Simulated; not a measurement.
# linear Tb chain: one chain at several levels of theory, part 4 of 4

How many channels does the linear Tb chain carry, and how sure is the answer?

DFT PBE, plane waves, PAW; relaxation of a chain's period (the session's first sound run).

So far, conductance of the lead as this run defines it (G₀): step 3 (the wire at its relaxed period, level PBE, cutoff 420 eV) 2.88; step 5 (bands of the perfect wire, level r2SCAN, cutoff 500 eV) 2.54; step 7 (the perfect wire, level LDA, cutoff 420 eV) 3.51; step 9 (the perfect wire, level PBEsol, cutoff 420 eV) 3.03; step 14 (with spin-orbit coupling, moment axis along the chain, PBE spin-orbit) 2.91.

In doubt: a part-filled 4f shell, where there is one, can sit in one of many states, so energies may not be the lowest and differences between runs may mislead.

### Step 15. With spin-orbit coupling, moment axis across the chain

Level of this step: DFT PBE, plane waves, fully relativistic PAW; channels of a perfect chain with spin-orbit coupling.

The starting moment is set across the chain: where a moment survives, spin-orbit coupling makes energy and bands depend on its direction.

input.yaml

```yaml
crystal:
  lattice:
    - [7.5, 0.0, 0.0]
    - [0.0, 7.5, 0.0]
    - [0.0, 0.0, 3.3261669303]
  atoms:
    - { symbol: Tb, position: [0.5, 0.5, 0.0], spin: 6.01, spin_axis: [0.0, 1.0, 0.0] }
kpoints:
  mp_grid: { grid: [1, 1, 25] }
  band_path: { path: ["Γ", Z], npoints: 60 }
scf:
  occupations: { method: fermi_dirac, width: 0.05 }
hamiltonian:
  xc: pbe
  pseudopotentials: { kind: paw_fr }
output:
  transmission:
    e_range: [-0.42, 0.42]
    de: 0.035
    kmesh: [1, 1]
    reduced_basis: false
    leads: [[0, 0]]
magnetization:
  noncollinear: true
  spin_orbit: true
```

Launch:

```
$ dft run input.yaml --threads 4 --pin off --max-ram 8192MiB --backend cpu --events-out ev --progress --plain --runs-dir out
```

Numbers of over 12 decimals in the logs are rounded to 6 here.

The program printed:

```text
[...]
Crystal: 1 atoms, lattice volume = 187.097 Å³
Basis set: ecut = 420 eV, 3691 PW (Γ)
Bands: 32, of which v1, the nominal top of the filled ones, is band 19 counted from 1 (18 counted from 0)
Symmetry: 4 space group operations + 4 with time reversal
[...]
k-points: 13 of 25
Projection manifold: j_resolved (fully-relativistic pseudo-atomic orbitals)
[...]
--- Transmission ---
  basis      : 497 plane waves across, 5 finite elements along
  points     : 1, standing for a mesh of 1 x 1
[...]
crystal 0  : Tb1, at the sites [0, 0], period 3.3262 Å: whole cells are its period
[...]
filled         : 22.7 meV over the level at which it is neutral
    channels       : 6.000000e0 of both spins
[...]
[key lines of the parts left out:]
SCF converged after 22 iterations
Magnetization: |M| = 6.5571 μB,  M = (+0.0000, +6.5571, -0.0000) μB
Free energy (F): -9952.492432 eV
Fermi energy:    0.038298 eV
```

Elapsed: 13 min, on 4 threads of Arm Neoverse V2, shared host; peak memory 5.2 GiB; 45 min of CPU time.

Numbers from this step:

| Item | Value |
| --- | --- |
| energy at zero smearing | -9952.4601 eV |
| total moment | 6.557 μB |
| absolute moment | 6.563 μB |
| conductance of the lead as this run defines it | 2.806 G₀ |

Open channels of the lead, both spins against energy, zero at the Fermi level:

```tsv
energy (eV)	open channels of the lead, both spins
-0.420	4
-0.385	4
-0.350	2
-0.315	2
-0.280	4
-0.245	5
-0.210	5
-0.175	5
-0.140	3
-0.105	6
-0.070	4
-0.035	6
0.000	6
0.035	6
0.070	5
0.105	5
0.140	5
0.175	5
0.210	5
0.245	5
0.280	5
0.315	5
0.350	6
0.385	6
0.420	5
```

At the computed energy nearest the Fermi level there are 6 spinor channels, and the thermal average gives 2.81 G₀. The run ends with an absolute moment of 6.56 μB a cell.

### Step 16. A varied input

This step: DFT PBE, plane waves, PAW; channels and complex bands of a perfect chain; changed: output.transmission.kpoints = null, output.transmission.kmesh = [8, 8, 1], scf.max_iter = 100.

The input of the run on the perfect lead (PBE) is made doubtful on purpose. The ELF is not written this time.

input.yaml

```yaml
crystal:
  lattice:
    - [7.5, 0.0, 0.0]
    - [0.0, 7.5, 0.0]
    - [0.0, 0.0, 3.3261669303]
  atoms:
    - { symbol: Tb, position: [0.5, 0.5, 0.0], spin: 6.01 }
magnetization:
  spin_polarized: true
kpoints:
  mp_grid: { grid: [1, 1, 25] }
  band_path: { path: ["Γ", Z], npoints: 60 }
scf:
  occupations: { method: fermi_dirac, width: 0.05 }
  max_iter: 100
hamiltonian:
  xc: pbe
output:
  transmission:
    e_range: [-2, 2]
    de: 0.035
    kmesh: [8, 8, 1]
    reduced_basis: true
    leads: [[0, 0]]
  dos: { projected: true, e_range: [-6, 4] }
  write_potential: true
  write_density: true
  volumetric_format: npy
```

The program printed:

```text
Error: YAML parse error: error: line 22 column 5: invalid length 3, expected a tuple of size 2
  --> <input>:22:5
   |
20 |     e_range: [-2, 2]
21 |     de: 0.035
22 |     kmesh: [8, 8, 1]
   |     ^ invalid length 3, expected a tuple of size 2
23 |     reduced_basis: true
24 |     leads: [[0, 0]]
   |
```

The job ended after 0.01 s (4 threads; peak memory 0.07 GiB).

The program refused the input before any cycle.

The program's message: “Error: YAML parse error: error: line 22 column 5: invalid length 3, expected a tuple of size 2”

The change that led to it: output.transmission.kpoints = null and output.transmission.kmesh = [8, 8, 1].

### Step 17. A varied input

This step: DFT PBE, plane waves, PAW; channels and complex bands of a perfect chain; changed: output.transmission.bias = [0.5], scf.max_iter = 80.

The input of the run on the perfect lead (PBE) is made doubtful on purpose. The ELF is not written this time.

Edit input.yaml of step 16 so:

```diff
@@ -14,3 +14,3 @@
   occupations: { method: fermi_dirac, width: 0.05 }
-  max_iter: 100
+  max_iter: 80
 hamiltonian:
@@ -21,5 +21,6 @@
     de: 0.035
-    kmesh: [8, 8, 1]
+    kmesh: [1, 1]
     reduced_basis: true
     leads: [[0, 0]]
+    bias: [0.5]
   dos: { projected: true, e_range: [-6, 4] }
```

The program printed:

```text
Error: YAML parse error: error: line 25 column 5: unknown field `bias`, expected one of leads, temperature, e_range, de, kmesh, mesh_tolerance, kpoints, reduced_basis
  --> <input>:25:5
   |
23 |     reduced_basis: true
24 |     leads: [[0, 0]]
25 |     bias: [0.5]
   |     ^ unknown field `bias`, expected one of leads, temperature, e_range, de, kmesh, mesh_tolerance, kpoints, reduced_basis
26 |   dos: { projected: true, e_range: [-6, 4] }
27 |   write_potential: true
   |
```

Run time: 0.01 s. Hardware: 4 threads; peak memory 0.07 GiB.

The program refused the input before any cycle.

The program's message: “Error: YAML parse error: error: line 25 column 5: unknown field `bias`, expected one of leads, temperature, e_range, de, kmesh, mesh_tolerance, kpoints, reduced_basis”

The change that led to it: output.transmission.bias = [0.5].

### Step 18. What came out

```yaml
cell_length_pbe: 3.326 Å
cell_length_r2scan: 3.174 Å
cell_length_lda: 3.083 Å
cell_length_pbesol: 3.172 Å
cell_length_pbe_jth_files: 3.251 Å
cell_length_pbe_no_spin: 4.272 Å
conductance_pbe: 2.88 G₀
absolute_moment_pbe: 6.62 μB
conductance_r2scan: 2.54 G₀
absolute_moment_r2scan: 7.21 μB
conductance_lda: 3.51 G₀
absolute_moment_lda: 6.71 μB
conductance_pbesol: 3.03 G₀
absolute_moment_pbesol: 6.80 μB
conductance_with_spin_orbit_coupling_moment_along_the_chain: 2.91 G₀
absolute_moment_with_spin_orbit_coupling_moment_along_the_chain: 6.55 μB
conductance_with_spin_orbit_coupling_moment_across_the_chain: 2.81 G₀
absolute_moment_with_spin_orbit_coupling_moment_across_the_chain: 6.56 μB
```

In words: Under PBE the cell's length is 3.33 Å, the absolute moment is 6.62 μB a cell, and it is a metal with 4 spin-up and 2 spin-down channels next to the Fermi level, 2.88 G₀ at 300 K (2.54 to 3.51 over the functionals). The cell's length spans 7.9 % over the functionals, shortest under LDA and longest under PBE. A perfect wire passes every open channel, so the conductance counts half a G₀ for each forward-moving state at the Fermi level, spin by spin; the value here is no such multiple, since a band edge lies within the thermal window. With spin-orbit coupling the conductance is 2.91 G₀ for the moment along the chain and 2.81 G₀ across it, and the moment across the chain lies 4.0 meV a cell lower. Spin polarisation changes the energy by -4.967 eV a cell and the cell's length by -22.1 %. Transport is coherent and elastic here: the atoms are frozen, so scattering by vibrations plays no part. The open f shell is treated without a Hubbard term, so its bands lie too near the Fermi level. No search over magnetic orders was made; another may lie lower. The box is narrow for bonds this long, so the chain feels its sideways images. For the perfect chain only parallel moments were started; its antiparallel and spiral orders were not tested. Conductances of a perfect chain off the multiples of half a G0 come from band edges within the thermal window; the square box also splits pairs of bands that an isolated chain keeps degenerate, which moves such edges. The lead's cell of one atom keeps the chain straight and evenly spaced; a zigzag or dimerised form may lie lower.

[Logs are printed without paths, hosts, clocks, repeated set-up lines and the standing remarks that a program may print on its own settings, such as how far it seeks lower states.]

[Hosts, paths, dates, database ids (printed as entryN), source tags and the programs' standing remarks are cut or masked in the printed files.]
